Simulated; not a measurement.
# Mo2C monolayer under uniaxial strain along the armchair direction, normal to a, with the width clamped

Aim: how do the optical modes of Mo2C monolayer shift and split under this strain?

Program: an electronic-structure code. Level of theory: DFT PBEsol, scalar-relativistic, plane waves, PAW; PAW set soft_1. Results are calculated unless marked as measured.

### 1. The structure

The cell holds 3 atoms: 1 C and 2 Mo. Its edges and angles: a = 2.950 Å, b = 2.950 Å, c = 28.600 Å, α = 90.0°, β = 90.0°, γ = 120.0°. Vacuum lies along c. The height across the vacuum is the one that the program set for its solve, not the one typed.

### 2. Bringing the structure to rest

Harmonic phonons are second derivatives at a point where the forces vanish, and they are wanted at zero stress, so atoms and cell are relaxed first. The program lengthens the typed cell of 20.0 Å along the normal to 28.6 Å, as its cut-off of the electrostatics needs, and moves no atom.

input.yaml

```yaml
crystal:
  lattice:
    - [2.95, 0.0, 0.0]
    - [-1.475, 2.55477, 0.0]
    - [0.0, 0.0, 20.0]
  atoms:
    - { symbol: C, position: [0.0, 0.0, 0.5] }
    - { symbol: Mo, position: [0.333333, 0.666667, 0.56] }
    - { symbol: Mo, position: [0.666667, 0.333333, 0.44] }
  periodic: [true, true, false]
kpoints:
  mp_grid: { grid: [18, 18, 1] }
hamiltonian:
  xc: pbesol
  pseudopotentials: { kind: paw, paw: { folder: soft_1 }, xc_functional: pbe }
scf:
  occupations: { method: gaussian, width: 0.1 }
output:
  forces: true
  stress: true
  eigenvalues: true
  write_density: true
  write_potential: true
  elf: true
  volumetric_format: npy
relax:
  adjacent_minimum: "off"
  f_tol: 0.005
  max_steps: 80
  cell: { stress_2d_tol: 0.02 }
```

Command:

```bash
$ dft run input.yaml --threads 4 --pin off --max-ram 16384MiB --backend cpu --events-out ev --progress --plain --runs-dir out
```

Numbers of over 12 decimals in the logs are rounded to 6 here.

What it wrote:

```text
Warning: crystal.periodic: the lattice vector that does not repeat stood 0.000° off the slab's normal, 20.000 Å along it as the deck builds it. The run solves the slab on a vector along the normal, 28.600 Å long, with every atom where it was (on the deck's vector they left 17.60 Å outside them, and the widest stretch free of ions among them is 1.20 Å). A fractional position that the run reports is one of the run's ce [...]
Warning: the atoms were moved onto the symmetric positions of the space group found under crystal.symmetry.tolerance 1.0e-5 (fractional; no operation is sought that the atoms, as they stand in a round, miss by more than twice it, and no atom is moved by as much as it), and the run uses the moved positions. Before a round's move an operation carried an atom to 2.95e-6 Å from where it should land, the largest such dist [...]
crystal.periodic: the lattice vector that does not repeat stood 0.000° off the slab's normal, 20.000 Å along it as the deck builds it. The run solves the slab on a vector along the normal, 28.600 Å long, with every atom where it was (on the deck's vector they left 17.60 Å outside them, and the widest stretch free of ions among them is 1.20 Å). A fractional position that the run reports is one of the run's cell, which [...]
Engine: dft, aarch64-unknown-linux-gnu
Pseudopotentials: kind: paw
Pseudopotential: C, paw, valence charge 4, recommended cutoff 420 eV (normal), soft_1/C.paw
Pseudopotential: Mo, paw, valence charge 14, recommended cutoff 420 eV (normal), soft_1/Mo.paw
Functional definition: PBEsol
  exchange = pbesol_x
  correlation = pbesol_c
Crystal: 3 atoms, lattice volume = 215.546 Å³
Basis set: ecut = 420 eV, 4139 PW (Γ), exchange–correlation on 40×40×384 points (8 copies of the dense FFT grid, shifted against one another)
Bands: 20, of which v1, the nominal top of the filled ones, is band 16 counted from 1 (15 counted from 0)
Symmetry: 12 space group operations
Space group: P-3m1 (ITA 164), of the structure as read, at distance tolerance 6.0e-5 Å
k-points: 37 of 324
Non-local potential: C, projectors of the file, l = 0: 2, l = 1: 2, l = 2: 1
Non-local potential: Mo, projectors of the file, l = 0: 3, l = 1: 2, l = 2: 2, l = 3: 1
PAW form: soft (Blöchl's): semilocal exchange-correlation on the pseudo side does not see the compensation charge
PAW frozen core: C, regenerated for the run's functional, and the local potential with it (the file was generated under x = pbe(κ = 0.804, μ = 0.219515), c = pbe(β = 0.066725))
PAW frozen core: Mo, regenerated for the run's functional, and the local potential with it (the file was generated under x = pbe(κ = 0.804, μ = 0.219515), c = pbe(β = 0.066725))
PAW one-centre angular grid: C, 110 points (default); XC on 64 Gauss nodes
PAW one-centre angular grid: Mo, 590 points (default); XC on 64 Gauss nodes
Initial density: superposition of atomic densities (neutral atoms: chi_scale 0, normalization atom)
Initial wavefunctions: pseudopotential atomic-orbital guess
Functional: x = pbesol(κ = 0.804, μ = 0.123457), c = pbesol(β = 0.046)
SCF iter   1: F=—  HF=-10044.109205 eV  |F-HF|=—  |Δ(HF+E_count)|=         —  Δρ=7.24e-2  dr2=2.18e1  ethr=3.10e-3  ⟨swp⟩=11.6  Hψ=6115  notcnv=0
preconditioner: auto → LDOS  [metal: Δε(μ)=0.048 eV  Ē_g=7.340 eV  σ=0.100 eV  W_gap=0.27  n_scr=18 (ndim 8)  ℏωp=10.1 eV  f_vac=0.744  D(μ)=2.73/eV (n_scr^D=12)  β→1.0]
SCF iter   2: F=—  HF=-10040.227447 eV  |F-HF|=—  |Δ(HF+E_count)|=    3.88e0  Δρ=3.75e-2  dr2=5.41e0  ethr=3.10e-3  ⟨swp⟩=5.3  Hψ=2759  notcnv=0
SCF iter   3: F=—  HF=-10039.186388 eV  |F-HF|=—  |Δ(HF+E_count)|=    1.04e0  Δρ=7.54e-3  dr2=2.40e-1  ethr=3.10e-3  ⟨swp⟩=5.0  Hψ=2612  notcnv=0  defer=5
SCF iter   4: F=—  HF=-10039.123389 eV  |F-HF|=—  |Δ(HF+E_count)|=   6.30e-2  Δρ=1.86e-3  dr2=8.01e-3  ethr=7.51e-4  ⟨swp⟩=3.2  Hψ=2008  notcnv=0  defer=4
SCF iter   5: F=—  HF=-10039.125300 eV  |F-HF|=—  |Δ(HF+E_count)|=   1.91e-3  Δρ=5.19e-4  dr2=5.10e-4  ethr=2.50e-5  ⟨swp⟩=3.7  Hψ=1744  notcnv=0  defer=4
SCF iter   6: F=—  HF=-10039.125406 eV  |F-HF|=—  |Δ(HF+E_count)|=   1.06e-4  Δρ=1.42e-4  dr2=4.24e-5  ethr=1.59e-6  ⟨swp⟩=4.1  Hψ=1708  notcnv=0  defer=4
SCF iter   7: F=—  HF=-10039.125591 eV  |F-HF|=—  |Δ(HF+E_count)|=   1.85e-4  Δρ=3.40e-5  dr2=3.89e-6  ethr=1.33e-7  ⟨swp⟩=4.0  Hψ=1779  notcnv=0  defer=4
SCF iter   8: F=—  HF=-10039.125592 eV  |F-HF|=—  |Δ(HF+E_count)|=   6.02e-7  Δρ=1.10e-5  dr2=4.18e-7  ethr=1.22e-8  ⟨swp⟩=3.7  Hψ=1670  notcnv=0  defer=4
iter 9 did not close the SCF: its close was put off until two iterations running show no level that it waits for move by more than its bar (scf_convergence_deferred on its scf_iter line)
SCF iter   9: F=-10039.125592 eV  HF=-10039.125592 eV  |F-HF|=1.53e-8  |Δ(HF+E_count)|=   3.42e-7  Δρ=2.23e-6  dr2=1.45e-8  ethr=3.13e-10  ⟨swp⟩=23.3  Hψ=9996  notcnv=0
SCF iter  10: F=-10039.125592 eV  HF=-10039.125592 eV  |F-HF|=3.55e-9  |Δ(HF+E_count)|=   1.81e-8  Δρ=3.69e-7  dr2=6.07e-10  ethr=4.52e-11  ⟨swp⟩=11.8  Hψ=6845  notcnv=0
SCF 1 converged in 10 iterations: F = -10039.125592 eV  dr2 = 6.07e-10
  greatest PAW one-centre occupation: 0.999 electrons in one spin orbital (limit 2), on the Mo atom at site 2 (counted from 0), in its partial waves of l = 0
relax step   1: F+E_penalty+E_count = -10039.12559225 eV  Δ(F+E_penalty+E_count) = +0.000e0 eV  max|allowed force component| = 4.034e-1 eV/Å  Δτ_max = 0.0000 Å  P = -2.113 N/m  Ω = 215.546 Å³  fix = [c, alpha, beta]  reactions: c +0.000 N/m  (10 SCF iters, dr2 threshold 1.00e-7 eV, accepted)
Crystal: 3 atoms, lattice volume = 213.868 Å³
Basis set: ecut = 420 eV, 4127 PW (Γ), exchange–correlation on 40×40×384 points (8 copies of the dense FFT grid, shifted against one another)
Initial density: handed on by an earlier stage of this run
Initial wavefunctions: those handed on with the density
iter 1 solved again at ethr=3.91e-5 eV; its pass at ethr=3.10e-3 eV (dr2=1.25e-2 eV) is discarded
SCF iter   1: F=—  HF=-10039.136238 eV  |F-HF|=—  |Δ(HF+E_count)|=         —  Δρ=1.70e-3  dr2=1.09e-2  ethr=3.91e-5  ⟨swp⟩=3.5  Hψ=6615  notcnv=0
preconditioner: auto → LDOS  [metal: Δε(μ)=0.056 eV  Ē_g=5.938 eV  σ=0.100 eV  W_gap=0.31  n_scr=18 (ndim 8)  ℏωp=10.2 eV  f_vac=0.753  D(μ)=2.09/eV (n_scr^D=12)  β→1.0]
SCF iter   2: F=—  HF=-10039.136117 eV  |F-HF|=—  |Δ(HF+E_count)|=   1.21e-4  Δρ=1.53e-3  dr2=1.04e-2  ethr=3.41e-5  ⟨swp⟩=3.1  Hψ=1348  notcnv=0
SCF iter   3: F=—  HF=-10039.134281 eV  |F-HF|=—  |Δ(HF+E_count)|=   1.84e-3  Δρ=1.55e-4  dr2=1.30e-4  ethr=3.25e-5  ⟨swp⟩=2.8  Hψ=1247  notcnv=0
SCF iter   4: F=—  HF=-10039.134432 eV  |F-HF|=—  |Δ(HF+E_count)|=   1.51e-4  Δρ=3.80e-5  dr2=2.54e-6  ethr=4.05e-7  ⟨swp⟩=3.7  Hψ=1701  notcnv=0
SCF iter   5: F=-10039.134434 eV  HF=-10039.134434 eV  |F-HF|=1.75e-7  |Δ(HF+E_count)|=   1.91e-6  Δρ=1.19e-5  dr2=2.68e-7  ethr=9.37e-10  ⟨swp⟩=24.3  Hψ=10372  notcnv=0
SCF 2 converged in 5 iterations: F = -10039.134434 eV  dr2 = 2.68e-7
relax step   2: F+E_penalty+E_count = -10039.13443370 eV  Δ(F+E_penalty+E_count) = -8.841e-3 eV  max|allowed force component| = 6.153e-3 eV/Å  Δτ_max = 0.0139 Å  P = +0.561 N/m  Ω = 213.868 Å³  energy of the carried Pulay correction = +1.793e-4 eV  fix = [c, alpha, beta]  reactions: c +0.000 N/m  (5 SCF iters, dr2 threshold 3.00e-7 eV, accepted)
Crystal: 3 atoms, lattice volume = 214.949 Å³
iter 1 solved again at ethr=9.64e-7 eV; its pass at ethr=3.10e-3 eV (dr2=3.08e-4 eV) is discarded
SCF iter   1: F=—  HF=-10039.135286 eV  |F-HF|=—  |Δ(HF+E_count)|=         —  Δρ=4.47e-4  dr2=2.79e-4  ethr=9.64e-7  ⟨swp⟩=5.3  Hψ=7311  notcnv=0
preconditioner: auto → LDOS  [metal: Δε(μ)=0.085 eV  Ē_g=5.901 eV  σ=0.100 eV  W_gap=0.45  n_scr=18 (ndim 8)  ℏωp=10.1 eV  f_vac=0.754  D(μ)=2.10/eV (n_scr^D=12)  β→1.0]
SCF iter   2: F=—  HF=-10039.135393 eV  |F-HF|=—  |Δ(HF+E_count)|=   1.08e-4  Δρ=1.59e-4  dr2=5.07e-5  ethr=8.72e-7  ⟨swp⟩=3.8  Hψ=1716  notcnv=0
SCF iter   3: F=—  HF=-10039.135393 eV  |F-HF|=—  |Δ(HF+E_count)|=   7.19e-7  Δρ=5.57e-5  dr2=8.36e-6  ethr=1.59e-7  ⟨swp⟩=3.8  Hψ=1737  notcnv=0
SCF iter   4: F=—  HF=-10039.135392 eV  |F-HF|=—  |Δ(HF+E_count)|=   7.25e-7  Δρ=1.64e-5  dr2=7.51e-7  ethr=2.61e-8  ⟨swp⟩=3.1  Hψ=1366  notcnv=0
SCF iter   5: F=-10039.135392 eV  HF=-10039.135392 eV  |F-HF|=2.67e-8  |Δ(HF+E_count)|=   1.20e-7  Δρ=4.60e-6  dr2=1.01e-7  ethr=9.37e-10  ⟨swp⟩=21.1  Hψ=9473  notcnv=0
SCF 3 converged in 5 iterations: F = -10039.135392 eV  dr2 = 1.01e-7
relax step   3: F+E_penalty+E_count = -10039.13539211 eV  Δ(F+E_penalty+E_count) = -9.584e-4 eV  max|allowed force component| = 2.290e-2 eV/Å  Δτ_max = 0.0056 Å  P = +0.208 N/m  Ω = 214.949 Å³  energy of the carried Pulay correction = +6.368e-5 eV  fix = [c, alpha, beta]  reactions: c +0.000 N/m  (5 SCF iters, dr2 threshold 3.00e-7 eV, accepted)
[...]
relax step   4: F+E_penalty+E_count = -10039.13580653 eV  Δ(F+E_penalty+E_count) = -4.144e-4 eV  max|allowed force component| = 1.981e-3 eV/Å  Δτ_max = 0.0097 Å  P = +0.016 N/m  Ω = 216.353 Å³  energy of the carried Pulay correction = -8.580e-5 eV  fix = [c, alpha, beta]  reactions: c +0.000 N/m  (6 SCF iters, dr2 threshold 7.06e-8 eV, accepted)
Initial wavefunctions: pseudopotential atomic-orbital guess (no wavefunctions were taken with the density)
iter 1 solved again at ethr=1.78e-7 eV; its pass at ethr=3.10e-3 eV (dr2=5.70e-5 eV) is discarded
SCF iter   1: F=—  HF=-10039.135680 eV  |F-HF|=—  |Δ(HF+E_count)|=         —  Δρ=1.39e-5  dr2=2.87e-8  ethr=1.78e-7  ⟨swp⟩=7.0  Hψ=10033  notcnv=0
eigensolver tolerance schedule: the retry pair's looser diagonalisation over-reported the residual by 1984.67 of it (diagonalisation noise at 0.13 of the residual, at the tolerance the schedule requests for it); recorded, not acted on — ethr = c·dr2/N_el stays at c = 1.0e-1
preconditioner: auto → LDOS  [metal: Δε(μ)=0.061 eV  Ē_g=5.896 eV  σ=0.100 eV  W_gap=0.33  n_scr=18 (ndim 8)  ℏωp=10.1 eV  f_vac=0.754  D(μ)=2.38/eV (n_scr^D=12)  β→1.0]
SCF iter   2: F=—  HF=-10039.135887 eV  |F-HF|=—  |Δ(HF+E_count)|=   2.07e-4  Δρ=1.61e-6  dr2=7.12e-9  ethr=8.97e-11  ⟨swp⟩=5.2  Hψ=2563  notcnv=0
SCF iter   3: F=—  HF=-10039.135887 eV  |F-HF|=—  |Δ(HF+E_count)|=   5.35e-8  Δρ=6.43e-7  dr2=1.61e-9  ethr=2.23e-11  ⟨swp⟩=3.2  Hψ=1631  notcnv=0
SCF iter   4: F=—  HF=-10039.135887 eV  |F-HF|=—  |Δ(HF+E_count)|=   3.64e-8  Δρ=3.62e-7  dr2=4.70e-10  ethr=5.03e-12  ⟨swp⟩=3.4  Hψ=1649  notcnv=0
SCF iter   5: F=—  HF=-10039.135887 eV  |F-HF|=—  |Δ(HF+E_count)|=   2.38e-8  Δρ=3.01e-7  dr2=6.18e-11  ethr=1.47e-12  ⟨swp⟩=2.9  Hψ=1265  notcnv=0
SCF iter   6: F=—  HF=-10039.135887 eV  |F-HF|=—  |Δ(HF+E_count)|=   1.10e-7  Δρ=8.72e-8  dr2=1.15e-11  ethr=1.00e-12  ⟨swp⟩=2.1  Hψ=980  notcnv=0
SCF iter   7: F=-10039.135887 eV  HF=-10039.135887 eV  |F-HF|=1.36e-9  |Δ(HF+E_count)|=   1.66e-8  Δρ=1.59e-8  dr2=5.50e-13  ethr=1.00e-12  ⟨swp⟩=14.2  Hψ=5745  notcnv=0
SCF 5 converged in 7 iterations: F = -10039.135887 eV  dr2 = 5.50e-13
relax step   5: F+E_penalty+E_count = -10039.13588665 eV  Δ(F+E_penalty+E_count) = -8.012e-5 eV  max|allowed force component| = 2.019e-3 eV/Å  Δτ_max = 0.0000 Å  P = +0.018 N/m  Ω = 216.353 Å³  fix = [c, alpha, beta]  reactions: c +0.000 N/m  stress off target by 1.80e-2 N/m on what of the cell is left free  SCF on the basis re-selected at this cell (its energy is not comparable with the rows above)  (7 SCF iters)
basis re-selected at this cell: Δ(F+E_penalty+E_count) = -8.012e-5 eV, ΔP = +0.002 N/m vs the last step (what re-selecting the basis moved, of the pressure what is left beyond the Pulay correction that the steps carried, after the strain that the cell walked since its last selection, with what the two solves' SCF thresholds leave and, on support functions, any second-order correction that the steps lacked; it is no m [...]
SCF converged after 7 iterations
Free energy (F): -10039.135887 eV
Harris-Foulkes:  -10039.135887 eV  (|F-HF|=1.36e-9)
Internal energy: -10039.123964 eV  (E = F + TS)
E sigma→0 (E₀):  -10039.129925 eV
Entropy (-TS):   -0.011923 eV (-3.974 meV/atom)
Fermi energy:    -5.007417 eV
--- Per-component energies (eV) ---
  E_band       = -900.252105
  E_kinetic    = 931.054106
  E_local      = -72551.544764  (includes V_loc(G=0)·N_el)
  E_nonlocal   = 325.161548
  E_hartree    = 35609.381439
  E_xc         = -395.706148
  E_vxc        = -494.323539  (∫ρ·V_xc dr)
  E_paw        = -6404.709820  (= ΣΔE_a)
  E_vpaw       = -329.362428  (= ΣTr[D̂ρ^β])
  E_aug_tail   = 0.000126  (compensation charges beyond the density's cutoff)
  E_ewald      = 32446.799848
  E_core_change = 0.439700  (= ΣΔE_core)
  E_smearing   = -0.011923  (= −TS)
  E_closure    = -0.000000  (closes the sum)
  Σ components = -10039.135887   (vs F -10039.135887, Δ=0.00e0)
--- Forces (eV/Å), atoms counted from 1 ---
  atom   1  C     -0.00000000     0.00000000     0.00000000
  atom   2  Mo     0.00000000     0.00000000    -0.00201936
  atom   3  Mo     0.00000000    -0.00000000     0.00201936
  max |Σ_I F_I| component: 4.34e-19 eV/Å
--- 2D stress c σ (N/m, compression-positive) ---
        0.017977       0.000000       0.000000
        0.000000       0.017977      -0.000000
        0.000000      -0.000000       0.000000
  P = ½ c Tr σ = 0.0180 N/m
--- Band table (eV; the first three rows and the last of 37) ---
  k-point 0: bands = [... 12 lower, -7.2230, -6.3838, -6.3838, -5.7136, -5.6485, -4.7830, -4.7830, -3.7071]
  k-point 1: bands = [... 12 lower, -7.2028, -6.5551, -6.3117, -5.7698, -5.5965, -4.8287, -4.8038, -3.6345]
  k-point 2: bands = [... 12 lower, -7.2035, -6.8608, -6.1045, -6.0496, -5.4873, -4.8864, -4.7064, -3.4812]
  k-point 36: bands = [... 12 lower, -6.8820, -6.7257, -6.7257, -5.4709, -3.7811, -3.7811, -2.1911, -2.1911]
--- Relaxed structure (4 steps of the walk, 4 accepted, 1 SCFs on fresh bases) ---
  F+E_penalty+E_count = -10039.13588665 eV   max|allowed force component| = 2.019e-3 eV/Å   (the final SCF, on the basis selected at the relaxed cell)
  cell:  # Å, volume = 216.3535 Å³
    - [2.955518, 0.0, 0]
    - [-1.477759, 2.559554, 0]
    - [0, 0, 28.6]
  atoms:
    - { symbol: C, position: [0, 0, 0.349650] }
    - { symbol: Mo, position: [0.333333, 0.666667, 0.390587] }
    - { symbol: Mo, position: [0.666667, 0.333333, 0.308713] }
```

Run time: 14 s. Hardware: 4 threads of Arm Neoverse V2, shared host; peak memory 0.57 GiB; 53 s of CPU time.

The steps of the relaxation:

| step | energy less that of the first step (eV) | largest force component (eV/Å) | volume (Å³) |
| --- | --- | --- | --- |
| 1 | 0.0000 | 0.4034 | 215.55 |
| 2 | -0.0088 | 0.0062 | 213.87 |
| 3 | -0.0098 | 0.0229 | 214.95 |
| 4 | -0.0102 | 0.0020 | 216.35 |
| 5* | -0.0103 | 0.0020 | 216.35 |

Relaxation steps marked * repeat the geometry before them on a plane-wave basis chosen anew for their cell, so energy and pressure can jump there.

The run keeps the 12 symmetry operations that it works with, so distortions that break them were not tested.

| cell as run | before | after | change |
| --- | --- | --- | --- |
| a (Å) | 2.950 | 2.956 | +0.2 % |
| b (Å) | 2.950 | 2.956 | +0.2 % |

The atoms that moved most (Å, along periodic axes as changes of fractional coordinates times the final cell, across vacuum about the mean position):

| atom | dx | dy | dz | length |
| --- | --- | --- | --- | --- |
| Mo3 | 0.000 | 0.000 | 0.029 | 0.029 |
| Mo2 | 0.000 | 0.000 | -0.029 | 0.029 |

Final coordinates:

```xyz
3
Lattice="2.9555 0.0000 0.0000 -1.4778 2.5596 0.0000 0.0000 0.0000 28.6000" Properties=species:S:1:pos:R:3
C     0.0000    0.0000   10.0000
Mo    0.0000    1.7064   11.1708
Mo    1.4778    0.8532    8.8292
```

This step gave:

| Quantity | Value |
| --- | --- |
| gap on the k-mesh | 0 eV |
| area per atom | 2.522 Å² |

ELF in the ac plane at fractional y = 0.333, with atoms of Mo within 0.2 Å of it. It is the smooth field of the valence electrons, not physical close to the nuclei.

Ten even steps from '0' (0.00) to '9' (0.70), each cell a mean:
```
000000000000000
000000000000000
000000000000000
000000000000000
000000000000000
000000000000000
000000000000000
000000000000000
000000000000000
000000000000000
000000000000000
000000000000000
111111112222211
322223345666543
344443334565433
577775443333344
334433699878996
346643222333222
122221100000001
000000000000000
000000000000000
000000000000000
000000000000000
000000000000000
```
Columns run along a (3.0 Å), rows up along c (28.6 Å). Atoms in or near the plane, at fractional coordinates: Mo at (0.67, 0.31).

Valence density in the ac plane at fractional y = 0.333, with atoms of Mo within 0.2 Å of it. It is the smooth field of the valence electrons, not physical close to the nuclei.

Ten steps, logarithmic in the rise over the least value, from '0' (0.0 e/Å³) to '9' (6.2 e/Å³), each cell a mean:
```
000000000000000
000000000000000
000000000000000
000000000000000
000000000000000
000000000000000
000000000000000
000000000000000
000000000000000
000000000000000
000000000000000
000000000000000
000000000000000
222222221111122
556655433333334
455554445555544
543345689999986
222222234555432
000000000000000
000000000000000
000000000000000
000000000000000
000000000000000
000000000000000
```
Columns run along a (3.0 Å), rows up along c (28.6 Å). Atoms in or near the plane, at fractional coordinates: Mo at (0.67, 0.31).

Electrostatic potential energy in the ac plane at fractional y = 0.333, with atoms of Mo within 0.2 Å of it. With pseudopotentials it is smooth inside the atoms' cores, unlike the true potential.

Ten even steps from '_' (-32 eV) to '@' (0 eV), each cell a mean:
```
@@@@@@@@@@@@@@@@@@@@@@@@@@@@@@
@@@@@@@@@@@@@@@@@@@@@@@@@@@@@@
@@@@@@@@@@@@@@@@@@@@@@@@@@@@@@
@@@@@@@@@@@@@@@@@@@@@@@@@@@@@@
@@@@@@@@@@@@@@@@@@@@@@@@@@@@@@
@@@@@@@@@@@@@@@@@@@@@@@@@@@@@@
@@@@@@@@@@@@@@@@@@@@@@@@@@@@@@
@@@@@@@@@@@@@@@@@@@@@@@@@@@@@@
@@@@@@@@@@@@@@@@@@@@@@@@@@@@@@
@@@@@@@@@@@@@@@@@@@@@@@@@@@@@@
@@@@@@@@@@@@@@@@@@@@@@@@@@@@@@
@@@@@@@@@@@@@@@@@@@@@@@@@@@@@@
@@@@@@@@@@@@@@@@@@@@@@@@@@@@@@
%%%%%%%%%%%%@@@@@@@@@@@@@@@@@@
==::....::==**##%%%%%%%%%%##**
##********##****++++++++++****
==##%%%%##==__________________
%%@@@@@@@@%%##**++++++++++**##
@@@@@@@@@@@@@@@@@@@@@@@@@@@@@@
@@@@@@@@@@@@@@@@@@@@@@@@@@@@@@
@@@@@@@@@@@@@@@@@@@@@@@@@@@@@@
@@@@@@@@@@@@@@@@@@@@@@@@@@@@@@
@@@@@@@@@@@@@@@@@@@@@@@@@@@@@@
@@@@@@@@@@@@@@@@@@@@@@@@@@@@@@
```
Columns run along a (3.0 Å; values clipped at the 3rd and 97th percentile), rows up along c (28.6 Å). Atoms in or near the plane, at fractional coordinates: Mo at (0.67, 0.31).

(Part 1 of 3 ends here.)

[Logs are printed without paths, hosts, clocks, repeated set-up lines and the standing remarks that a program may print on its own settings, such as how far it seeks lower states.]

[Hosts, paths, dates, database ids (printed as entryN), source tags and the programs' standing remarks are cut or masked in the printed files.]
